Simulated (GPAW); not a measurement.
# Screening of a field by Bi2Te2Se quintuple layer monolayer

How does Bi2Te2Se quintuple layer monolayer screen a perpendicular field?

Calculated with GPAW 26.7.0; GPAW, PAW setups; layer in a repeated cell with vacuum, relaxation of atoms and in-plane cell, in the first sound run; inputs show where later runs differ.

## 1. Set-up

The cell holds 5 atoms: 2 Te, 2 Bi and 1 Se. Cell: a = 4.350 Å, b = 4.350 Å, c = 21.200 Å, α = 90.0°, β = 90.0°, γ = 120.0°. Vacuum lies along c.

Coordinates:

```cif
data_structure
_symmetry_space_group_name_H-M 'P 1'
_symmetry_Int_Tables_number 1
_cell_length_a 4.3500
_cell_length_b 4.3500
_cell_length_c 21.2000
_cell_angle_alpha 90.000
_cell_angle_beta 90.000
_cell_angle_gamma 120.000
_cell_volume 347.41
loop_
_atom_site_label
_atom_site_type_symbol
_atom_site_fract_x
_atom_site_fract_y
_atom_site_fract_z
_atom_site_occupancy
Te1 Te 0.33333 0.66667 0.33019 1
Bi2 Bi 0.66667 0.33333 0.40802 1
Se3 Se 0.00000 0.00000 0.50000 1
Bi4 Bi 0.33333 0.66667 0.59198 1
Te5 Te 0.66667 0.33333 0.66981 1
```

## 2. Relaxing the atoms

The atoms are relaxed first, since the surface dipole, and with it the work function, follows the positions of the outer layers.

Input file run.py:

```python
import json
import numpy as np
from ase import Atoms
from ase.filters import FrechetCellFilter
from ase.optimize import BFGS
from gpaw import GPAW, PW

slab = Atoms(
    ['Te', 'Bi', 'Se', 'Bi', 'Te'],
    positions=[
        [-0.00000, 2.51147, 7.00000],
        [2.17500, 1.25574, 8.65000],
        [0.00000, 0.00000, 10.60000],
        [-0.00000, 2.51147, 12.55000],
        [2.17500, 1.25574, 14.20000]],
    cell=[[4.35, 0.0, 0.0], [-2.175, 3.76721, 0.0], [0.0, 0.0, 21.2]],
    pbc=[True, True, True])

slab.calc = GPAW(mode=PW(600), xc='PBE', kpts={'size': (9, 9, 1), 'gamma': True},
                 occupations={'name': 'fermi-dirac', 'width': 0.05}, nbands='160%',
                 convergence={'density': 1e-05}, maxiter=200,
                 symmetry={'tolerance': 1e-3}, txt='slab.txt')
result = {}
# The in-plane cell is free; stress needs a cell that repeats along all three vectors
path = []
opt = BFGS(FrechetCellFilter(slab, mask=[1, 1, 0, 0, 0, 1]), maxstep=0.2)
opt.attach(lambda: path.append((slab.get_potential_energy(), slab.positions.tolist(), slab.get_forces().tolist())))
result['relaxed'] = bool(opt.run(fmax=0.02, steps=45))
result['path'] = path
result['cell'] = slab.cell.tolist()
print('in-plane lattice', slab.cell.cellpar().round(4)[[0, 1, 5]])
energy = slab.get_potential_energy()
fermi = slab.calc.get_fermi_level()
v = slab.calc.get_electrostatic_potential().mean((0, 1)) - fermi
n = slab.calc.get_pseudo_density().mean((0, 1))
L = slab.cell[2, 2]
z = np.arange(len(v)) * L / len(v)
low, high = slab.positions[:, 2].min(), slab.positions[:, 2].max()
below, above = np.interp([low - 4.8, high + 4.8], z, v)
slopes = [np.interp(x, z, np.gradient(v, z)) for x in (low - 4.8, high + 4.8)]
eps = np.array([[slab.calc.get_eigenvalues(k, s) for k in range(len(slab.calc.get_ibz_k_points()))]
                for s in range(slab.calc.get_number_of_spins())]) - fermi
top, bottom = eps[eps < 0].max(), eps[eps > 0].min()
dipole = slab.get_dipole_moment()[2]
print(f'energy {energy:.4f} eV, Fermi level {fermi:.4f} eV, dipole {dipole:.5f} e A')
print(f'potential 4.8 A off the faces, from the Fermi level: lower {below:.4f} eV, upper {above:.4f} eV')
print(f'slope of the potential there: lower {slopes[0]:.5f}, upper {slopes[1]:.5f} eV/A')
print(f'nearest levels on the mesh: {top:.4f} and {bottom:.4f} eV')
print('magnetic moment', round(slab.get_magnetic_moment(), 3))
result.update(energy=energy, fermi=fermi, dipole=dipole, below=below, above=above, slopes=slopes, edges=[top, bottom],
              z=z.tolist(), v=v.tolist(), n=n.tolist(), positions=slab.positions.tolist(),
              forces=slab.get_forces(apply_constraint=False).tolist(), moments=slab.get_magnetic_moments().tolist())
json.dump(result, open('result.json', 'w'))
```

The run is started by

```
$ OMP_NUM_THREADS=1 OPENBLAS_NUM_THREADS=1 python run.py
```

Output:

```text
Step          Energy          fmax
BFGS:    0      -20.638484        0.904178
BFGS:    1      -20.670648        0.726373
BFGS:    2      -20.726044        0.115720
BFGS:    3      -20.726635        0.114389
BFGS:    4      -20.728429        0.084400
BFGS:    5      -20.729519        0.052852
BFGS:    6      -20.729970        0.018832
in-plane lattice [  4.3347   4.3347 120.    ]
energy -20.7300 eV, Fermi level 0.0197 eV, dipole -0.00050 e A
potential 4.8 A off the faces, from the Fermi level: lower 4.9820 eV, upper 4.9820 eV
slope of the potential there: lower -0.00013, upper 0.00013 eV/A
nearest levels on the mesh: -0.5207 and 0.3680 eV
magnetic moment 0.0
```

It took 7.4 min on 1 thread of Intel Xeon at 2.60GHz (Ice Lake), shared host; peak memory 0.55 GiB.

Numbers from this step:

* dipole along the normal: -5.04e-4 e·Å
* levels nearest the Fermi level on the mesh: -0.5207, 0.3680 eV from the Fermi level

Electrostatic potential energy of an electron (without an applied field's), less the Fermi level, planar mean against z:

z (Å), electrostatic potential energy of an electron (without an applied field's), less the Fermi level, planar mean (eV) and a bar from the least value:
```
      0.0        5.0 ##############################
      0.5        5.0 ##############################
      1.0        5.0 ##############################
      1.5        5.0 ##############################
      2.0        5.0 ##############################
      2.5        5.0 ##############################
      3.0        5.0 ##############################
      3.5        5.0 ##############################
      4.0        5.0 ##############################
      4.5        4.9 ##############################
      5.0        4.8 ##############################
      5.5        4.2 #############################
      6.0        2.0 #########################
      6.5       -5.1 #############
      7.0      -12.3 #
      7.5       -5.5 #############
      8.0       -3.9 ###############
      8.5      -11.4 ###
      9.0      -10.4 ####
      9.5       -2.1 ##################
     10.0       -1.8 ###################
     10.5       -9.6 ######
     11.0       -4.5 ##############
     11.5       -0.8 ####################
     12.0       -6.6 ###########
     12.5      -13.1 
     13.0       -6.3 ###########
     13.5       -3.5 ################
     14.0      -10.4 #####
     14.5       -9.3 ######
     15.0        0.0 ######################
     15.5        3.7 ############################
     16.0        4.7 #############################
     16.5        4.9 ##############################
     17.0        5.0 ##############################
     17.5        5.0 ##############################
     18.0        5.0 ##############################
     18.5        5.0 ##############################
     19.0        5.0 ##############################
     19.5        5.0 ##############################
     20.0        5.0 ##############################
     20.5        5.0 ##############################
     21.0        5.0 ##############################
```

Table of pseudo valence density, planar mean by z:

```
z (Å)  pseudo valence density, planar mean (e/Å³)
  3.0                                      3.0e-5
  3.5                                      1.2e-4
  4.0                                      5.0e-4
  4.5                                     0.00204
  5.0                                     0.00826
  5.5                                      0.0323
  6.0                                       0.110
  6.5                                       0.198
  7.0                                      0.0948
  7.5                                       0.255
  8.0                                       0.284
  8.5                                       0.712
  9.0                                       0.639
  9.5                                       0.232
 10.0                                       0.243
 10.5                                       0.172
 11.0                                       0.257
 11.5                                       0.211
 12.0                                       0.384
 12.5                                       0.881
 13.0                                       0.374
 13.5                                       0.262
 14.0                                       0.163
 14.5                                       0.148
 15.0                                       0.162
 15.5                                      0.0547
 16.0                                      0.0145
 16.5                                     0.00356
 17.0                                      8.7e-4
 17.5                                      2.1e-4
 18.0                                      5.3e-5
```

The relaxation lowered the energy of the cell by 0.0915 eV (energies extrapolated to zero smearing; the optimiser's log prints free energies). The largest force left on a free atom is 0.019 eV/Å.

## 3. Plane waves, PBE

The work function is the vacuum plateau of the electrostatic potential less the Fermi level; a dipole layer lets the two faces have plateaus of their own.

This step: GPAW, PAW setups; slab in vacuum (GPAW 26.7.0).

The cell differs from the one that the last finished run ended in (c 21.200 → 21.277 Å).

Changes to run.py since step 2:

```diff
@@ -3,4 +3,2 @@
 from ase import Atoms
-from ase.filters import FrechetCellFilter
-from ase.optimize import BFGS
 from gpaw import GPAW, PW
@@ -10,23 +8,16 @@
     positions=[
-        [-0.00000, 2.51147, 7.00000],
-        [2.17500, 1.25574, 8.65000],
-        [0.00000, 0.00000, 10.60000],
-        [-0.00000, 2.51147, 12.55000],
-        [2.17500, 1.25574, 14.20000]],
-    cell=[[4.35, 0.0, 0.0], [-2.175, 3.76721, 0.0], [0.0, 0.0, 21.2]],
-    pbc=[True, True, True])
+        [-0.00000, 2.50264, 7.00000],
+        [2.16735, 1.25133, 8.76712],
+        [-0.00000, 0.00000, 10.63861],
+        [-0.00000, 2.50264, 12.51010],
+        [2.16735, 1.25133, 14.27722]],
+    cell=[[4.33471, 0.0, 0.0], [-2.16735, 3.75397, 0.0], [0.0, 0.0, 21.2772]],
+    pbc=[True, True, False])
 
-slab.calc = GPAW(mode=PW(600), xc='PBE', kpts={'size': (9, 9, 1), 'gamma': True},
+slab.calc = GPAW(mode=PW(400), xc='PBE', kpts={'size': (9, 9, 1), 'gamma': True},
                  occupations={'name': 'fermi-dirac', 'width': 0.05}, nbands='160%',
                  convergence={'density': 1e-05}, maxiter=200,
+                 poissonsolver={'dipolelayer': 'xy'},
                  symmetry={'tolerance': 1e-3}, txt='slab.txt')
 result = {}
-# The in-plane cell is free; stress needs a cell that repeats along all three vectors
-path = []
-opt = BFGS(FrechetCellFilter(slab, mask=[1, 1, 0, 0, 0, 1]), maxstep=0.2)
-opt.attach(lambda: path.append((slab.get_potential_energy(), slab.positions.tolist(), slab.get_forces().tolist())))
-result['relaxed'] = bool(opt.run(fmax=0.02, steps=45))
-result['path'] = path
-result['cell'] = slab.cell.tolist()
-print('in-plane lattice', slab.cell.cellpar().round(4)[[0, 1, 5]])
 energy = slab.get_potential_energy()
```

Output:

```text
energy -20.6132 eV, Fermi level 0.0023 eV, dipole -0.00004 e A
potential 4.8 A off the faces, from the Fermi level: lower 4.9841 eV, upper 4.9796 eV
slope of the potential there: lower -0.00015, upper 0.00015 eV/A
nearest levels on the mesh: -0.5213 and 0.3685 eV
magnetic moment 0.0
```

Run time: 38 s. Hardware: 1 thread; peak memory 0.26 GiB.

Numbers from this step:

| Item | Value |
| --- | --- |
| dipole along the normal | -4.04e-5 e·Å |
| levels nearest the Fermi level on the mesh | -0.5213, 0.3685 eV from the Fermi level |
| upper work function | 4.980 eV |
| lower work function | 4.984 eV |
| upper ionisation energy | 5.501 eV |

The electrostatic potential energy of an electron (without an applied field's), less the Fermi level, planar mean by z:

```csv
z (Å),"electrostatic potential energy of an electron (without an applied field's), less the Fermi level, planar mean (eV)"
0.0,4.98
0.5,4.98
1.0,4.98
1.5,4.98
2.0,4.98
2.5,4.98
3.0,4.98
3.5,4.98
4.0,4.97
4.5,4.94
5.0,4.82
5.5,4.30
6.0,2.29
6.5,-4.34
7.0,-12.3
7.5,-6.06
8.0,-3.61
8.5,-10.8
9.0,-11.1
9.5,-2.53
10.0,-1.41
10.5,-9.11
11.0,-5.17
11.5,-0.732
12.0,-5.91
12.5,-13.1
13.0,-6.93
13.5,-3.30
14.0,-9.79
14.5,-10.0
15.0,-0.530
15.5,3.51
16.0,4.61
16.5,4.89
17.0,4.96
17.5,4.97
18.0,4.98
18.5,4.98
19.0,4.98
19.5,4.98
20.0,4.98
20.5,4.98
21.0,4.98
```

The pseudo valence density, planar mean oscillates, so the rows of the table below give means over windows of 2.34 Å about each position, cut where the curve ends. Its maxima inside the range that stand out by 2 % of the span (Å: e/Å³): 6.4: 0.195, 8.7: 0.902, 10.2: 0.263, 11.1: 0.263, 12.6: 0.902, 14.9: 0.195. Its minima: 7.0: 0.0811, 9.8: 0.211, 10.6: 0.140, 11.5: 0.211, 14.3: 0.0811.

Table of pseudo valence density, planar mean by z; means over each step:

```csv
z (Å),"pseudo valence density, planar mean (e/Å³)"
1.17,0
3.51,4.6e-4
5.85,0.0823
8.19,0.424
10.53,0.224
12.87,0.436
15.21,0.0932
17.55,8.5e-4
19.89,1.3e-6
```

The layer is gapped, so the Fermi level lies somewhere inside the gap, set by smearing and numerics, and these work functions are no property of the material; the band edges below the vacuum level are. The potential is flat to 1.5e-4 eV/Å where it is read, so the vacuum is wide enough.

## 4. Field on

A uniform field along the normal polarises the slab; the atoms stay fixed, so this is the electronic response alone.

Changes to run.py since step 3:

```diff
@@ -4,2 +4,3 @@
 from gpaw import GPAW, PW
+from gpaw.external import ConstantElectricField
 
@@ -20,2 +21,3 @@
                  poissonsolver={'dipolelayer': 'xy'},
+                 external=ConstantElectricField(-0.2, [0, 0, 1]),
                  symmetry={'tolerance': 1e-3}, txt='slab.txt')
```

Output:

```text
energy -20.6305 eV, Fermi level 0.0009 eV, dipole -0.17309 e A
potential 4.8 A off the faces, from the Fermi level: lower 4.0226 eV, upper 5.9474 eV
slope of the potential there: lower -0.00007, upper 0.00025 eV/A
nearest levels on the mesh: -0.5212 and 0.3681 eV
magnetic moment 0.0
```

The job ended after 2.2 min (1 thread; peak memory 0.45 GiB).

This step gave:

```
dipole along the normal                                         : -0.1731 e·Å
levels nearest the Fermi level on the mesh                      : -0.5212, 0.3681 eV from the Fermi level
potential below the slab, the applied field's own ramp left out : 4.023 eV from the Fermi level
potential above the slab, the applied field's own ramp left out : 5.947 eV from the Fermi level
```

The electrostatic potential energy of an electron (without an applied field's), less the Fermi level, planar mean oscillates, so the rows of the table below give means over windows of 1 Å about each position, cut where the curve ends. Its maxima inside the range that stand out by 2 % of the span (Å: eV): 7.9: -3.66, 9.8: -0.867, 11.5: -0.539, 13.4: -2.59, 19.9: 5.95. Its minima: 7.0: -13.1, 8.7: -13.5, 10.6: -10.2, 12.6: -12.8, 14.3: -11.7.

Electrostatic potential energy of an electron (without an applied field's), less the Fermi level, planar mean against z; means over each step:

z (Å), electrostatic potential energy of an electron (without an applied field's), less the Fermi level, planar mean (eV) and a bar from the least value:
```
        0        4.4 ###########################
        1        4.0 ##########################
        2        4.0 ##########################
        3        4.0 ##########################
        4        4.0 ##########################
        5        3.8 ##########################
        6        0.6 ####################
        7      -10.2 
        8       -5.9 ########
        9       -9.8 #
       10       -3.2 #############
       11       -5.3 #########
       12       -6.2 #######
       13       -7.1 ######
       14       -8.0 ####
       15       -0.8 ##################
       16        5.4 #############################
       17        5.9 ##############################
       18        5.9 ##############################
       19        5.9 ##############################
       20        5.9 ##############################
       21        5.8 ##############################
```

Force by atom:

| atom | x (eV/Å) | y (eV/Å) | z (eV/Å) | size |
| --- | --- | --- | --- | --- |
| Te1 | 0.0000 | 0.0000 | 0.0258 | 0.0258 |
| Bi2 | 0.0000 | -0.0001 | -0.0554 | 0.0554 |
| Se3 | 0.0000 | 0.0000 | 0.0516 | 0.0516 |
| Bi4 | 0.0000 | 0.0001 | -0.0246 | 0.0246 |
| Te5 | 0.0000 | 0.0000 | 0.0018 | 0.0018 |

The dipole is now -0.173 e Å, against -4.0e-5 in the run without a field.

## 5. Field on

Changes to run.py since step 4:

```diff
@@ -21,3 +21,3 @@
                  poissonsolver={'dipolelayer': 'xy'},
-                 external=ConstantElectricField(-0.2, [0, 0, 1]),
+                 external=ConstantElectricField(-0.1, [0, 0, 1]),
                  symmetry={'tolerance': 1e-3}, txt='slab.txt')
```

Output:

```text
energy -20.6175 eV, Fermi level 0.0019 eV, dipole -0.08654 e A
potential 4.8 A off the faces, from the Fermi level: lower 4.5015 eV, upper 5.4638 eV
slope of the potential there: lower -0.00010, upper 0.00019 eV/A
nearest levels on the mesh: -0.5213 and 0.3684 eV
magnetic moment 0.0
```

Wall time 2.1 min (1 thread); peak memory 0.45 GiB.

This step gave:

| Property | Result |
| --- | --- |
| dipole along the normal | -0.08654 e·Å |
| levels nearest the Fermi level on the mesh | -0.5213, 0.3684 eV from the Fermi level |
| potential below the slab, the applied field's own ramp left out | 4.502 eV from the Fermi level |
| potential above the slab, the applied field's own ramp left out | 5.464 eV from the Fermi level |

The electrostatic potential energy of an electron (without an applied field's), less the Fermi level, planar mean oscillates, so the rows of the table below give means over windows of 1.91 Å about each position, cut where the curve ends. Its maxima inside the range that stand out by 2 % of the span (Å: eV): 7.9: -3.39, 9.8: -0.785, 11.5: -0.621, 13.4: -2.86. Its minima: 7.0: -12.8, 8.7: -13.4, 10.6: -10.2, 12.6: -13.0, 14.3: -12.1.

The electrostatic potential energy of an electron (without an applied field's), less the Fermi level, planar mean by z; means over each step:

```
z (Å)  electrostatic potential energy of an electron (without an applied field's), less the Fermi level, planar mean (eV)
 0.95                                                                                                                4.55
 2.86                                                                                                                4.50
 4.77                                                                                                                4.27
 6.68                                                                                                               -5.41
 8.59                                                                                                               -7.63
10.50                                                                                                               -4.35
12.41                                                                                                               -6.93
14.32                                                                                                               -5.60
16.23                                                                                                                4.94
18.14                                                                                                                5.46
20.05                                                                                                                5.46
```

The dipole is now -0.0865 e Å, against -4.0e-5 in the run without a field.

## 6. Field on

Changes to run.py since step 5:

```diff
@@ -21,3 +21,3 @@
                  poissonsolver={'dipolelayer': 'xy'},
-                 external=ConstantElectricField(-0.1, [0, 0, 1]),
+                 external=ConstantElectricField(-0.05, [0, 0, 1]),
                  symmetry={'tolerance': 1e-3}, txt='slab.txt')
```

Output:

```text
energy -20.6143 eV, Fermi level 0.0022 eV, dipole -0.04329 e A
potential 4.8 A off the faces, from the Fermi level: lower 4.7413 eV, upper 5.2227 eV
slope of the potential there: lower -0.00012, upper 0.00017 eV/A
nearest levels on the mesh: -0.5213 and 0.3685 eV
magnetic moment 0.0
```

It took 2.2 min on 1 thread; peak memory 0.46 GiB.

## 7. Field on

Changes to run.py since step 6:

```diff
@@ -21,3 +21,3 @@
                  poissonsolver={'dipolelayer': 'xy'},
-                 external=ConstantElectricField(-0.05, [0, 0, 1]),
+                 external=ConstantElectricField(0.05, [0, 0, 1]),
                  symmetry={'tolerance': 1e-3}, txt='slab.txt')
```

Output:

```text
energy -20.6143 eV, Fermi level 0.0022 eV, dipole 0.04329 e A
potential 4.8 A off the faces, from the Fermi level: lower 5.2227 eV, upper 4.7413 eV
slope of the potential there: lower -0.00017, upper 0.00012 eV/A
nearest levels on the mesh: -0.5213 and 0.3685 eV
magnetic moment 0.0
```

Elapsed: 2.2 min, on 1 thread; peak memory 0.46 GiB.

(Part 1 of 2 ends here.)

[Logs are printed without paths, hosts, clocks, repeated set-up lines and the standing remarks that a program may print on its own settings, such as how far it seeks lower states.]

[Hosts, paths, dates, database ids (printed as entryN), source tags and the programs' standing remarks are cut or masked in the printed files.]
